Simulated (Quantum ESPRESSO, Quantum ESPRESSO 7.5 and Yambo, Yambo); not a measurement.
**How the form of the self-energy moves the gap of HgIBr (1T monolayer (Janus))**

Wanted: the gap of HgIBr (1T monolayer (Janus)) under several approximations, with cost.

Main program and level: Quantum ESPRESSO 7.5 and Yambo 5.3.0; PBE and many-body steps on it, plane waves.

## (1) The structure

The cell holds 3 atoms: 1 Hg, 1 Br and 1 I. Its edges and angles: a = 4.264 Å, b = 4.264 Å, c = 15.000 Å, α = 90.0°, β = 90.0°, γ = 120.0°. Vacuum lies along c.

The structure was relaxed with PBE. The runs that relaxed it are not among those shown. Spin-orbit coupling is left out unless a step names it.

## (2) Empty states on the mesh, 6×6×1 mesh, 345 bands

This step: Quantum ESPRESSO 7.5; DFT, PBE, plane waves, norm-conserving pseudopotentials.

The sums over transitions need many empty states on a uniform mesh; this step solves for them.

pw.in reads:

```
&control
  calculation = 'nscf'
  prefix = 'x'
  outdir = 'o'
  pseudo_dir = 'pseudo'
/
&system
  ibrav = 0
  nat = 3
  ntyp = 3
  ecutwfc = 76.0
  nbnd = 345
  force_symmorphic = .true.
/
&electrons
  conv_thr = 1e-9
  electron_maxstep = 80
  diago_full_acc = .true.
  diago_thr_init = 5e-6
/
ATOMIC_SPECIES
  Hg 200.59 Hg.upf
  Br 79.904 Br.upf
  I 126.9 I.upf
CELL_PARAMETERS angstrom
  4.2644372439 0.0000000000 0.0000000000
  -2.1322186220 3.6931109861 0.0000000000
  0.0000000000 0.0000000000 15.0000000000
ATOMIC_POSITIONS crystal
  Hg 0.0000000000 0.0000000000 0.5049140679
  Br 0.3333333333 0.6666666667 0.6077912172
  I 0.6666666667 0.3333333333 0.3872947150
K_POINTS automatic
  6 6 1 0 0 0
```

On the command line:

```console
$ OMP_NUM_THREADS=1 mpirun -n 4 pw.x -nk 4 -in pw.in > pw.out
```

What it wrote:

```text
Program PWSCF v.7.5 starts

     This program is part of the open-source Quantum ESPRESSO suite
     for quantum simulation of materials; please cite
         "P. Giannozzi et al., J. Phys.:Condens. Matter 21 395502 (2009);
         "P. Giannozzi et al., J. Phys.:Condens. Matter 29 465901 (2017);
         "P. Giannozzi et al., J. Chem. Phys. 152 154105 (2020);
     in publications or presentations arising from this work. More details at

     Atomic positions and unit cell read from directory:
     o/x.save/

     Message from routine setup:
[...]
-175.3847-122.2436-122.2435-122.2388-114.5785 -62.9158 -62.9156 -62.9113
[...]
19.5643  20.1117  20.2605  20.6384  20.9730  21.2282  21.4570  21.7490
     [... 32 further rows ...]
    68.4619  68.5401  68.6979  68.8690  68.9380  69.0351  69.1840  69.2002
    69.5078

          k = 0.0000-0.5774 0.0000 ( 17824 PWs)   bands (ev):

     [... further k-points ...]

     highest occupied, lowest unoccupied level (ev):    -0.7806    0.8614

     XML data file, pseudopotentials, collected wavefunctions

=------------------------------------------------------------------------------=
   JOB DONE.
=------------------------------------------------------------------------------=
```

The job ended after 4 min (4 MPI ranks of Arm Neoverse V1, shared host; peak memory 2.4 GiB).

Numbers from this step:

```
gap                                                           : 1.642 eV
k of the valence top                                          : 0, 0, 0
k of the conduction bottom                                    : 0, -0.5, 0
least direct gap                                              : 1.657 eV
k points computed                                             : 7
lowest point of the top converged band, above the valence top : 69.6083 eV
```

On this mesh the gap is 1.642 eV.

The density comes from a self-consistent run that is not shown.

## (3) Conversion and set-up

This step: Yambo 5.3.0; conversion and set-up on PBE, plane waves, norm-conserving pseudopotentials.

The states are converted to the many-body program's format and the q mesh is built.

On the command line:

```console
$ (cd o/x.save; p2y > p2y.log; mv SAVE ../..); yambo > setup.log
```

What it wrote:

```text
 Yambo, version 5.3.0

 [02] CORE Variables Setup
 =========================

  [02.01] Unit cells
  ==================

  Cell kind             :  HCP
  Atoms in the cell     :  Hg  Br  I
  number of Hg atoms    :  1
  number of Br atoms    :  1
  number of I  atoms    :  1

  List of atomic masses
  Mass of Hg    :  200.5900
  Mass of Br    :  79.90400
  Mass of I     :  126.9000

  List of atomic coordinates    : [cc]
  Hg1       :   0.00000   0.00000  14.31224  order 1
  Br1       : -0.46592E-09   4.6526       17.228      order 2
[...]
BZ  Q-points                                      :   36

 K/Q-points units:
 rlu = crystal or reduced units; cc = cartesian coordinates; iku = interal k-units

 Q [1]          [rlu]:  0.000000  0.000000  0.000000
 Q [2]          [rlu]:  0.20172E-16  0.16667       0.0000
 Q [3]          [rlu]:  0.40344E-16  0.33333       0.0000
 Q [4]          [rlu]: -0.60516E-16 -0.50000       0.0000
 Q [5]          [rlu]:  0.166667  0.166667  0.000000
 Q [6]          [rlu]:  0.166667  0.333333  0.000000
 Q [7]          [rlu]:  0.333333  0.333333  0.000000

  [03.01] X indexes
  =================

   [03.01.01] Sigma indexes
   ========================

 [06] Game Over & Game summary
```

## (4) G0W0, Godby-Needs plasmon pole

G0W0 replaces the xc potential by the self-energy, built once from these orbitals. Only a window of levels is corrected, while the sums run over the empty bands that the input names.

This step: G0W0 on PBE, plane waves, norm-conserving pseudopotentials.

gw2.in reads:

```
HF_and_locXC
gw0
dyson
ppa
em1d
rim_cut
rim_w
RandQpts= 3000000
RandGvec= 100 RL
CUTGeo= "slab z"
RandGvecW= 9 RL
EXXRLvcs= 76 Ry
VXCRLvcs= 304 Ry
Chimod= "HARTREE"
% BndsRnXp
 1 | 177 |
%
NGsBlkXp= 8 Ry
% LongDrXp
 1 | 1 | 0 |
%
% GbndRnge
 1 | 177 |
%
DysSolver= "n"
ExtendOut
PPAPntXp= 27.21138 eV
% QPkrange
 1 | 1 | 30 | 33 |
 4 | 4 | 30 | 33 |
%
```

On the command line:

```console
$ OMP_NUM_THREADS=1 mpirun -n 4 yambo -F gw2.in -J gw2 -C gw2 > gw2.log
```

What it wrote:

```text
 Yambo, version 5.3.0

 [02] CORE Variables Setup
 =========================

  [... cell, symmetries and grids as in the set-up ...]

  [02.05] Energies & Occupations
  ==============================

  [X] === General ===
  [X] Electronic Temperature                        :  0.000000  0.000000 [eV K]
  [X] Bosonic    Temperature                        :  0.000000  0.000000 [eV K]
  [X] Finite Temperature mode                       : no
  [X] El. density                                   :  0.26245E+24 [cm-3]
  [X] Fermi Level                                   : -0.780570 [eV]

  [X] === Gaps and Widths ===
  [X] Conduction Band Min                           :  1.641968 [eV]
  [X] Valence Band Max                              :  0.000000 [eV]
  [X] Filled Bands                                  :  31
  [X] Empty Bands                                   :    32   345
  [X] Direct Gap                                    :  1.656566 [eV]
  [X] Direct Gap localized at k                     :  1
  [X] Indirect Gap                                  :  1.641968 [eV]
  [X] Indirect Gap between kpts                     :   1   4
  [X] Last valence band width                       :  0.490953 [eV]
  [X] 1st conduction band width                     :  0.559780 [eV]

 [03] Transferred momenta grid and indexing
 ==========================================

 IBZ Q-points                                      :   7
 BZ  Q-points                                      :   36

 K/Q-points units:
 rlu = crystal or reduced units; cc = cartesian coordinates; iku = interal k-units

 Q [1]          [rlu]:  0.000000  0.000000  0.000000
 Q [2]          [rlu]:  0.20172E-16  0.16667       0.0000
 Q [3]          [rlu]:  0.40344E-16  0.33333       0.0000
 Q [4]          [rlu]: -0.60516E-16 -0.50000       0.0000
 Q [5]          [rlu]:  0.166667  0.166667  0.000000
 Q [6]          [rlu]:  0.166667  0.333333  0.000000
 Q [7]          [rlu]:  0.333333  0.333333  0.000000

 [04] Coloumb potential Random Integration (RIM)
 ===============================================

 Performing RIM of v_slab

  [04.01] RIM initialization
  ==========================

  * Diagonal components only detected *

  8 x (sBL volume)        :  0.034577 [a.u.]
  sBZ random points       :  3000000
  Points outside the sBZ  :  24001124
  RL volume               :  0.155596 [a.u.]
  Integrated volume       :  0.155588 [a.u.]

  [04.02] RIM integrals
  =====================

  Gamma point sphere radius             :  0.035232 [a.u.]
  Points outside the sphere             :  2398760
  [Int_sBZ(q=0) 1/q^2]*(Vol_sBZ)^(-1/3) =:  7.416161
                                 should be <:  7.795600

  Summary of Coulomb integrals for non-metallic bands |Q|[au] RIM/Bare

  Q [1] 0.100000E-4 0.951327 * Q [2] 0.150050 0.966054
  Q [5] 0.259895 1.014281 * Q [3] 0.300101 1.017096
  Q [6] 0.396996 1.015519 * Q [4] 0.450151 1.013628
  Q [7] 0.519790 1.010763
  Non-periodic chartesian directions : none
  Optical renormalization            :  28.34589 [au]
  Polarizability dimension           : length

 [05] Coloumb potential CutOffslab
 =================================

 Cut directionsZ
 Slab Cutoff:Z
 Symmetry test passed : yes

 [06] Dipoles
 ============

  [06.01] Setup: observables and procedures
  =========================================

  [WARNING] [x,Vnl] slows the Dipoles computation. To neglect it rename the ns.kb_pp file

 [07] Dynamic Dielectric Matrix (PPA)
 ====================================

 [WR./gw2//ndb.pp]---------------------------------------------------------------
  Brillouin Zone Q/K grids (IBZ/BZ)                :    7   36    7   36
  RL vectors                                       :  20933 [WF]
  Coulomb cutoff potential                         : slab z
  Electronic Temperature                           :  0.000000 [K]
  Bosonic    Temperature                           :  0.000000 [K]
  PPA    diel. fun.  energies                      : Perdew, Burke & Ernzerhof(X)+Perdew, Burke & Ernzerhof(C)
[...]
RL vectors in the sum                            :  20933
  [r,Vnl] included                                 : yes
  Field direction                                  :  0.707107E-5  0.707107E-5   0.00000
  BZ energy Double Grid                            : no
  BZ energy DbGd points                            : 0
  BZ Q point size factor                           : -1.000000
  X Optical Averaged directions                    : none

 [08] Local Exchange-Correlation + Non-Local Fock
 ================================================

 [VXC] Plane waves :  142885
 [EXS] Plane waves :  17899

 QP @ state[ 1 ] K range:  1  1
 QP @ state[ 1 ] b range:   30   33
 QP @ state[ 2 ] K range:   4   4
 QP @ state[ 2 ] b range:   30   33

 [xc] Functional : Perdew, Burke & Ernzerhof(X)+Perdew, Burke & Ernzerhof(C)
 [xc] LIBXC used to calculate xc functional
  PP Number of Atomic Species                      :  3
  NLCC RL compoments                               :  142885
  PP Number of Atomic Species                      :  3
  NLCC RL compoments                               :  142885

 [xc] E_xc :  -48.08520 [Ha]
      E_xc :  -96.17040 [Ry]

  Local XC kind (lXC) : Perdew, Burke & Ernzerhof(X)+Perdew, Burke & Ernzerhof(C)
  Non-Local XC kind (nlXC) : Hartree-Fock

  Corrections @ K [1] :  [eV]
 <30|nlXC|30> = -17.70279 -0.37067E-17 <30|lXC|30> = -14.96392 -0.18882E-15
 <31|nlXC|31> = -17.70281 -0.65407E-18 <31|lXC|31> = -14.96392 -0.28323E-15
 <32|nlXC|32> = -10.22575 -0.28129E-17 <32|lXC|32> = -12.93476  0.000000
 <33|nlXC|33> = -5.389911  0.10724E-17 <33|lXC|33> = -9.068987  0.000000

  Corrections @ K [4] :  [eV]
 <30|nlXC|30> = -18.57402 -0.13804E-16 <30|lXC|30> = -14.88159 -0.47204E-16
 <31|nlXC|31> = -18.36651  0.11181E-16 <31|lXC|31> = -15.08969 -0.50745E-15
 <32|nlXC|32> = -10.32454 -0.29779E-17 <32|lXC|32> = -13.16993  0.47204E-16
 <33|nlXC|33> = -5.394329  0.14232E-17 <33|lXC|33> = -9.161292  0.59005E-16

 [09] Dyson equation: Newton solver
 ==================================

  [09.01] RIM-W interpolation
  ===========================

  [WARNING] RIM-W works only for 2D semiconductors with slab cutoff
  Found compatible q grid: 2D
  q_min[ 1 ]:  0.16667      0.21887E-11   0.0000     [rlu]
   0.166667  0.083333  0.000000 [iku]
  q_min[ 2 ]:  0.20172E-16  0.16667       0.0000     [rlu]
   0.20172E-16  0.16667       0.0000     [iku]
  G-vectors :   9
  G-vectors loaded:   61
  Number of interpolated frequencies:  2

  Evaluating coefficients q = 0
  Evaluating coefficients q = 0

  [09.02] RIM-W integrals
  =======================

  8 x (sBL volume)        :  0.034577 [a.u.]
  sBZ random points       :  3000000
  Points outside the sBZ  :  24001124
  RL volume               :  0.155596 [a.u.]
  Integrated volume       :  0.155588 [a.u.]

  [09.03] RIM integrals
  =====================

  Comparison between head Wc = W - v averages: < Wc > [au] RIM-W/RIM

   < -Wc [Q = 1] > 0.227676E-1 0.193395E-4 * < -Wc [Q = 2] > 0.004906 0.004768
   < -Wc [Q = 3] > 0.001026 0.001012 * < -Wc [Q = 4] > 0.364295E-3 0.360731E-3
   < -Wc [Q = 5] > 0.001458 0.001435 * < -Wc [Q = 6] > 0.512011E-3 0.507511E-3
   < -Wc [Q = 7] > 0.252236E-3 0.251026E-3

  Comparison between head Wc = W - v averages: < Wc > [au] RIM-W/RIM

   < -Wc [G = 1,G`=0] > 0.227676E-1 0.193395E-4 * < -Wc [G = 2,G`=0] >-0.001301 0.000000
   < -Wc [G = 3,G`=0] >-0.001301 0.000000 * < -Wc [G = 4,G`=0] >-0.264368E-4  0.00000
   < -Wc [G = 5,G`=0] >-0.264435E-4  0.00000 * < -Wc [G = 6,G`=0] > 0.114559E-3  0.00000
   < -Wc [G = 7,G`=0] > 0.114565E-3  0.00000 * < -Wc [G = 8,G`=0] >-0.132171E-4  0.00000
   < -Wc [G = 9,G`=0] >-0.132172E-4  0.00000

 [10] G0W0 (W PPA)
 =================

 [  GW  ] Bands range     :    1  177
 [GW/PPA] G damping       :  0.100000 [eV]

 QP @ state[ 1 ] K range:  1  1
 QP @ state[ 1 ] b range:   30   33
 QP @ state[ 2 ] K range:   4   4
 QP @ state[ 2 ] b range:   30   33

  Sc/G bands                                       :    1  177
  Sc/G damping                                     :  0.100000 ev
  Sc bands terminator                              : no
  Sx RL components                                 :  17899

  QP @ state[ 1 ] K range                          :  1  1
  QP @ state[ 1 ] b range                          :   30   33
  QP @ state[ 2 ] K range                          :   4   4
  QP @ state[ 2 ] b range                          :   30   33
  GF energies kind                                 : Perdew, Burke & Ernzerhof(X)+Perdew, Burke & Ernzerhof(C)
  GF WF`s kind                                     : Perdew, Burke & Ernzerhof(X)+Perdew, Burke & Ernzerhof(C)
  Xs energies kind                                 : Perdew, Burke & Ernzerhof(X)+Perdew, Burke & Ernzerhof(C)
  Xs WF`s kind                                     : Perdew, Burke & Ernzerhof(X)+Perdew, Burke & Ernzerhof(C)

 [14] Game Over & Game summary
```

Hardware: 4 MPI ranks.

This step gave:

```
G0W0 gap on the points computed              : 3.042 eV
starting gap on the mesh                     : 1.642 eV
k of the valence top                         : 0, 0, 0
k of the conduction bottom                   : 0, 0, 0
least direct G0W0 gap on the computed points : 3.042 eV
Z at the valence top                         : 0.7856
Z at the conduction bottom                   : 0.8111
```

The gap on the mesh goes from 1.64 eV to 3.04 eV, a correction of +1.40 eV.

(Continued in part 2 of 2.)

[Paths, hosts, dates, memory and timing lines, banners, echoed tables and standing remarks are left out of the program output.]

[Logs are printed without paths, hosts, clocks, repeated set-up lines and the standing remarks that a program may print on its own settings, such as how far it seeks lower states.]

[Runs of the session that timed out or met a known fault of the program may be left out.]

[Hosts, paths, dates, database ids (printed as entryN), source tags and the programs' standing remarks are cut or masked in the printed files.]
